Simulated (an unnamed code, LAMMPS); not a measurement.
# Aqueous Li+ and HSO4-, 4.9 mol of salt per kg of water at 330 K (163 atoms): cheaper and dearer calculations compared, part 4 of 4

One fixed geometry of aqueous Li+ and HSO4-, 4.9 mol of salt per kg of water at 330 K (163 atoms) is solved on a ladder of settings. A setting counts as converged where the r.m.s. difference of forces stays under 1 % of the r.m.s. force.

unnamed code; Kohn-Sham DFT, PBE+D4, PAW (set soft_2), plane waves.

The cell: 61 O, 4 S, 94 H and 4 Li. The network of contacts between molecules at the start is that of the classical potential that made the cell. The concentration wasn't checked against solubility and may exceed it. The density was typed from a rule of thumb and may lie off the real one at this temperature. Only the Γ point is sampled in the main run, in a cell whose shortest periodic width is 12 Å.

So far. Step 11 (Functional PBEsol+D4): Forces differ from the reference by 120 meV/Å r.m.s., 16 % of their size; the pressure by -0.70 GPa and the gap by -0.034 eV. Step 12 (Another try, on a changed input): The fault in the input: tetrahedra on support functions (support_functions.accuracy = "low" and scf.occupations.method = "tetrahedron"). The fix is to go back to the occupations of the reference.

## Step 15: Distances and neighbours

Bonds and neighbours are counted at the geometry of the runs.

Density 1.29 g/cm³, 9.71 Å³ an atom.

Pair distribution functions g(r), in bins of 0.2 Å:

| r (Å) | total | H-H | H-O | H-Li | H-S | O-O | O-Li |
| --- | --- | --- | --- | --- | --- | --- | --- |
| 0.90 | 2.75 | 0.00 | 6.35 | 0.00 | 0.00 | 0.00 | 0.00 |
| 1.10 | 1.76 | 0.00 | 4.08 | 0.00 | 0.00 | 0.00 | 0.00 |
| 1.30 | 0.00 | 0.00 | 0.00 | 0.00 | 0.00 | 0.00 | 0.00 |
| 1.50 | 0.47 | 0.00 | 0.32 | 0.00 | 0.00 | 0.00 | 0.00 |
| 1.70 | 1.40 | 2.52 | 1.26 | 0.00 | 0.00 | 0.00 | 0.00 |
| 1.90 | 0.67 | 0.57 | 0.76 | 0.00 | 0.88 | 0.00 | 7.12 |
| 2.10 | 0.52 | 0.86 | 0.35 | 0.00 | 0.74 | 0.00 | 3.58 |
| 2.30 | 0.61 | 1.23 | 0.18 | 0.32 | 0.00 | 0.80 | 0.00 |
| 2.50 | 0.75 | 1.09 | 0.36 | 1.82 | 0.52 | 1.15 | 0.00 |
| 2.70 | 0.93 | 0.96 | 0.59 | 2.10 | 1.39 | 1.87 | 0.00 |
| 2.90 | 0.99 | 0.66 | 1.13 | 1.42 | 1.82 | 1.29 | 0.31 |
| 3.10 | 1.06 | 0.90 | 1.31 | 0.35 | 0.53 | 1.09 | 0.00 |
| 3.30 | 1.03 | 0.77 | 1.28 | 0.62 | 0.15 | 1.15 | 1.18 |
| 3.50 | 1.11 | 0.99 | 1.31 | 0.93 | 0.41 | 0.99 | 0.84 |
| 3.70 | 1.03 | 1.11 | 0.95 | 0.74 | 1.20 | 0.89 | 1.68 |
| 3.90 | 1.09 | 1.17 | 1.05 | 0.97 | 1.09 | 0.93 | 1.37 |
| 4.10 | 1.16 | 1.36 | 0.94 | 1.19 | 1.98 | 1.07 | 1.69 |
| 4.30 | 0.96 | 0.95 | 0.94 | 1.63 | 1.35 | 0.88 | 0.84 |
| 4.50 | 0.94 | 0.88 | 0.99 | 0.66 | 1.23 | 0.90 | 1.67 |
| 4.70 | 0.99 | 0.86 | 1.07 | 1.23 | 1.45 | 0.87 | 1.05 |
| 4.90 | 1.06 | 1.19 | 1.00 | 1.05 | 0.63 | 1.09 | 0.75 |
| 5.10 | 1.00 | 1.00 | 1.01 | 0.84 | 0.83 | 1.10 | 0.49 |
| 5.30 | 0.97 | 0.97 | 0.90 | 0.89 | 1.44 | 1.11 | 1.01 |
| 5.50 | 0.98 | 0.92 | 1.04 | 1.21 | 0.60 | 1.01 | 0.69 |
| 5.70 | 1.04 | 0.96 | 1.09 | 1.04 | 0.98 | 1.13 | 0.79 |

Bonds by pair of elements; cutoffs follow the first minimum of g(r), held within bounds set by covalent radii, and pairs that aren't listed don't count as bonded:

| pair A-B | cutoff (Å) | bonds | mean length (Å) | spread (Å) | shortest (Å) | B about A | A about B |
| --- | --- | --- | --- | --- | --- | --- | --- |
| H-O | 1.21 | 94 | 0.999 | 0.007 | 0.947 | 1 | 1.54 |
| O-Li | 2.58 | 16 | 1.98 | 0.096 | 1.88 | 0.262 | 4 |
| O-S | 2.02 | 16 | 1.47 | 0.056 | 1.41 | 0.262 | 4 |

How many atoms have how many bonded neighbours:

| element | mean | 1 | 2 | 3 | 4 |
| --- | --- | --- | --- | --- | --- |
| H | 1 | 94 | 0 | 0 | 0 |
| Li | 4 | 0 | 0 | 0 | 4 |
| O | 2.07 | 6 | 45 | 10 | 0 |
| S | 4 | 0 | 0 | 0 | 4 |

Bond angles, per cent of each kind in bins of 5°:

| angle (°) | H-O-H | O-S-O | O-Li-O | H-O-Li |
| --- | --- | --- | --- | --- |
| 85–90 | 0.0 | 0.0 | 4.2 | 0.0 |
| 90–95 | 0.0 | 0.0 | 4.2 | 0.0 |
| 95–100 | 0.0 | 4.2 | 16.7 | 5.0 |
| 100–105 | 0.0 | 37.5 | 25.0 | 5.0 |
| 105–110 | 100.0 | 12.5 | 8.3 | 5.0 |
| 110–115 | 0.0 | 20.8 | 16.7 | 15.0 |
| 115–120 | 0.0 | 25.0 | 4.2 | 25.0 |
| 120–125 | 0.0 | 0.0 | 8.3 | 5.0 |
| 125–130 | 0.0 | 0.0 | 4.2 | 15.0 |
| 130–135 | 0.0 | 0.0 | 4.2 | 0.0 |
| 135–140 | 0.0 | 0.0 | 0.0 | 20.0 |
| 140–145 | 0.0 | 0.0 | 4.2 | 0.0 |
| 145–150 | 0.0 | 0.0 | 0.0 | 5.0 |

Bond angles (no mean is given where the spread exceeds 20°):

| angle | count | mean (°) | spread (°) |
| --- | --- | --- | --- |
| H-O-H | 45 | 110 | 0 |
| O-S-O | 24 | 109 | 6 |
| O-Li-O | 24 | 109 | 12.8 |
| H-O-Li | 20 | 122 | 12.8 |
| Li-O-S | 6 | 144 | 19.4 |

Hydrogen bonds between water molecules (O–O under 3.5 Å, H–O···O angle under 30°):

| hydrogen bonds to other water | molecules |
| --- | --- |
| 0 | 3 |
| 1 | 5 |
| 2 | 13 |
| 3 | 17 |
| 4 | 7 |

First shells of the ions:

| ion | count | shell | mean number |
| --- | --- | --- | --- |
| Li | 4 | water O within 2.7 A | 2.5 |

Bond length by coordination (bonds to H left out):

| element | coordination | atoms | mean bond length (Å) |
| --- | --- | --- | --- |
| O | 1 | 6 | 1.44 |
| O | 2 | 10 | 1.64 |
| O | 3 | 10 | 2.02 |

With the cutoffs above, all H atoms have 1, all Li atoms have 4, 74 % of O atoms have 2 and all S atoms have 4 bonded neighbours. The 45 water molecules hold 2.44 hydrogen bonds each to other water on average, with a mean O–O distance of 2.81 Å. Ion shells in this frame: Li 2.5 (water O within 2.7 Å).

The surroundings of S14, one of the 4 S atoms, nearest first, numbered as they follow in the input and with coordinates relative to it.

| atom | x | y | z | distance (Å) | bonds | Löwdin charge (e) | Fx | Fy | Fz (eV/Å) |
| --- | --- | --- | --- | --- | --- | --- | --- | --- | --- |
| S14 | 0.00 | 0.00 | 0.00 | 0.00 | 4 | 2.53 | -2.90 | -2.47 | -0.96 |
| O17 | 1.32 | -0.13 | 0.53 | 1.43 | 1 | -0.73 | 1.88 | 0.92 | 0.67 |
| O15 | -0.71 | 1.23 | 0.18 | 1.44 | 2 | -0.76 | 0.77 | 2.40 | -0.55 |
| O16 | -0.18 | -0.64 | -1.28 | 1.44 | 2 | -0.78 | 0.21 | 0.09 | -0.30 |
| O13 | -0.90 | -0.93 | 0.95 | 1.60 | 2 | -0.67 | 0.34 | -0.52 | 1.41 |
| H18 | -0.58 | -0.72 | 1.91 | 2.12 | 1 | 0.38 | -0.55 | -0.86 | -0.37 |
| H126 | -0.35 | 2.23 | 1.42 | 2.67 | 1 | 0.38 | 0.17 | 0.60 | 0.34 |
| H30 | 2.05 | -1.43 | 0.98 | 2.68 | 1 | 0.38 | 0.12 | -0.63 | 0.26 |
| H60 | 2.71 | 0.62 | 0.93 | 2.93 | 1 | 0.38 | 0.61 | 0.76 | 0.32 |
| H44 | -0.99 | -2.71 | 0.62 | 2.95 | 1 | 0.37 | 0.43 | -1.03 | -0.28 |
| Li160 | -2.29 | 1.89 | -0.65 | 3.04 | 4 | 0.77 | -0.23 | 0.23 | -0.15 |
| Li163 | -0.63 | -0.91 | -3.08 | 3.28 | 4 | 0.76 | 0.80 | -0.18 | -0.34 |
| H131 | -2.72 | 1.44 | 1.79 | 3.55 | 1 | 0.37 | -0.42 | -0.64 | -0.52 |

The column of bonds counts only the pairs H-O within 1.21 Å, O-Li within 2.58 Å, O-S within 2.02 Å; other neighbours, such as metal atoms beside each other in a compound, aren't counted, and periodic images can show an atom twice.

## Step 16: What came out

* free energy per atom: -248.8105 eV/atom
* pressure: 0.4325 GPa
* r.m.s. force component: 0.7706 eV/Å
* gap (highest filled to lowest empty level): 3.885 eV
* wall time of the 9 DFT runs: 5.8 min

Tightening the reference moves its forces by 1.0 % with a cutoff of 600 eV, 0.12 % with the k-mesh 2×2×2 and 0.0014 % with the preset high at the same cutoff, so it isn't converged in the basis. Of the other numerical variants, support functions medium (1.5 %) lies over 1 %. Functional revPBE+D4 (8.3 %) and functional PBE0+D4 (50 %) is in doubt, since the dispersion model switches parameters near this geometry. Among the changes of functional, dispersion, potentials or spin set against this reference that can be judged, functional PBEsol+D4 moves the forces most, by 120 meV/Å r.m.s. (16 %). Left aside here: functional PBE0+D4 (388 meV/Å) and functional revPBE+D4 (64 meV/Å). At 163 atoms the run with support functions medium takes roughly 7.5 times the time of plane waves (whose run also made extra analyses, so the like-for-like ratio is larger), in 13 SCF cycles against 9. In energy the support functions at preset levels lie below plane waves at 420 eV. Their grid holds more waves than that cutoff, so part of the difference is likely the reference's own basis error.

The highest filled and lowest empty levels differ by 3.88 eV (at Γ alone); a semilocal functional tends to put such gaps too low. In a disordered cell it changes from sample to sample and from frame to frame. With the cutoffs above, all H atoms have 1, all Li atoms have 4, 74 % of O atoms have 2 and all S atoms have 4 bonded neighbours. The 45 water molecules hold 2.44 hydrogen bonds each to other water on average, with a mean O–O distance of 2.81 Å.

What to keep in mind: The force components of 0.77 eV/Å r.m.s. reflect the temperature of the frame as well as the gap between the generating potential and DFT, above all in bond lengths inside molecules. The program warns that the dispersion model switches its C6 values near this geometry, which can put artefacts into forces and pressure. The pressure of a single frame lacks the kinetic term.

Measured cost of this study's runs, whether or not they are used above (Li4H94S4O61, 163 atoms), on shared hosts:

| program | run | level | k-mesh | cutoff | hardware | runs | wall time |
| --- | --- | --- | --- | --- | --- | --- | --- |
| unnamed code | SCF and DOS | PBE+D4 | 1×1×1 | 420 eV | 8 threads of Intel Xeon Platinum 8488C (Sapphire Rapids) | 2 | 10 to 11 s each |
| unnamed code | SCF and DOS | PBE+D4 | 1×1×1 | 600 eV | 8 threads of Intel Xeon Platinum 8488C (Sapphire Rapids) | 1 | 14 s |
| unnamed code | SCF and DOS | PBE+D4, medium-accuracy support functions | 1×1×1 | 464 eV | 8 threads of Intel Xeon Platinum 8488C (Sapphire Rapids) | 1 | 76 s |
| unnamed code | SCF and DOS | PBE0+D4 | 1×1×1 | 420 eV | 8 threads of Intel Xeon Platinum 8488C (Sapphire Rapids) | 1 | 1.9 min |
| unnamed code | SCF and DOS | revPBE+D4 | 1×1×1 | 420 eV | 8 threads of Intel Xeon Platinum 8488C (Sapphire Rapids) | 1 | 9.6 s |
| unnamed code | SCF and DOS | PBE+D4 | 2×2×2 | 420 eV | 8 threads of Intel Xeon Platinum 8488C (Sapphire Rapids) | 1 | 68 s |
| unnamed code | SCF and DOS | PBE+D4 | 1×1×1 | 1240 eV | 8 threads of Intel Xeon Platinum 8488C (Sapphire Rapids) | 1 | 38 s |
| unnamed code | SCF and DOS | PBEsol+D4 | 1×1×1 | 420 eV | 8 threads of Intel Xeon Platinum 8488C (Sapphire Rapids) | 1 | 9.5 s |

[Hosts, paths, dates, database ids (printed as entryN), source tags and the programs' standing remarks are cut or masked in the printed files.]
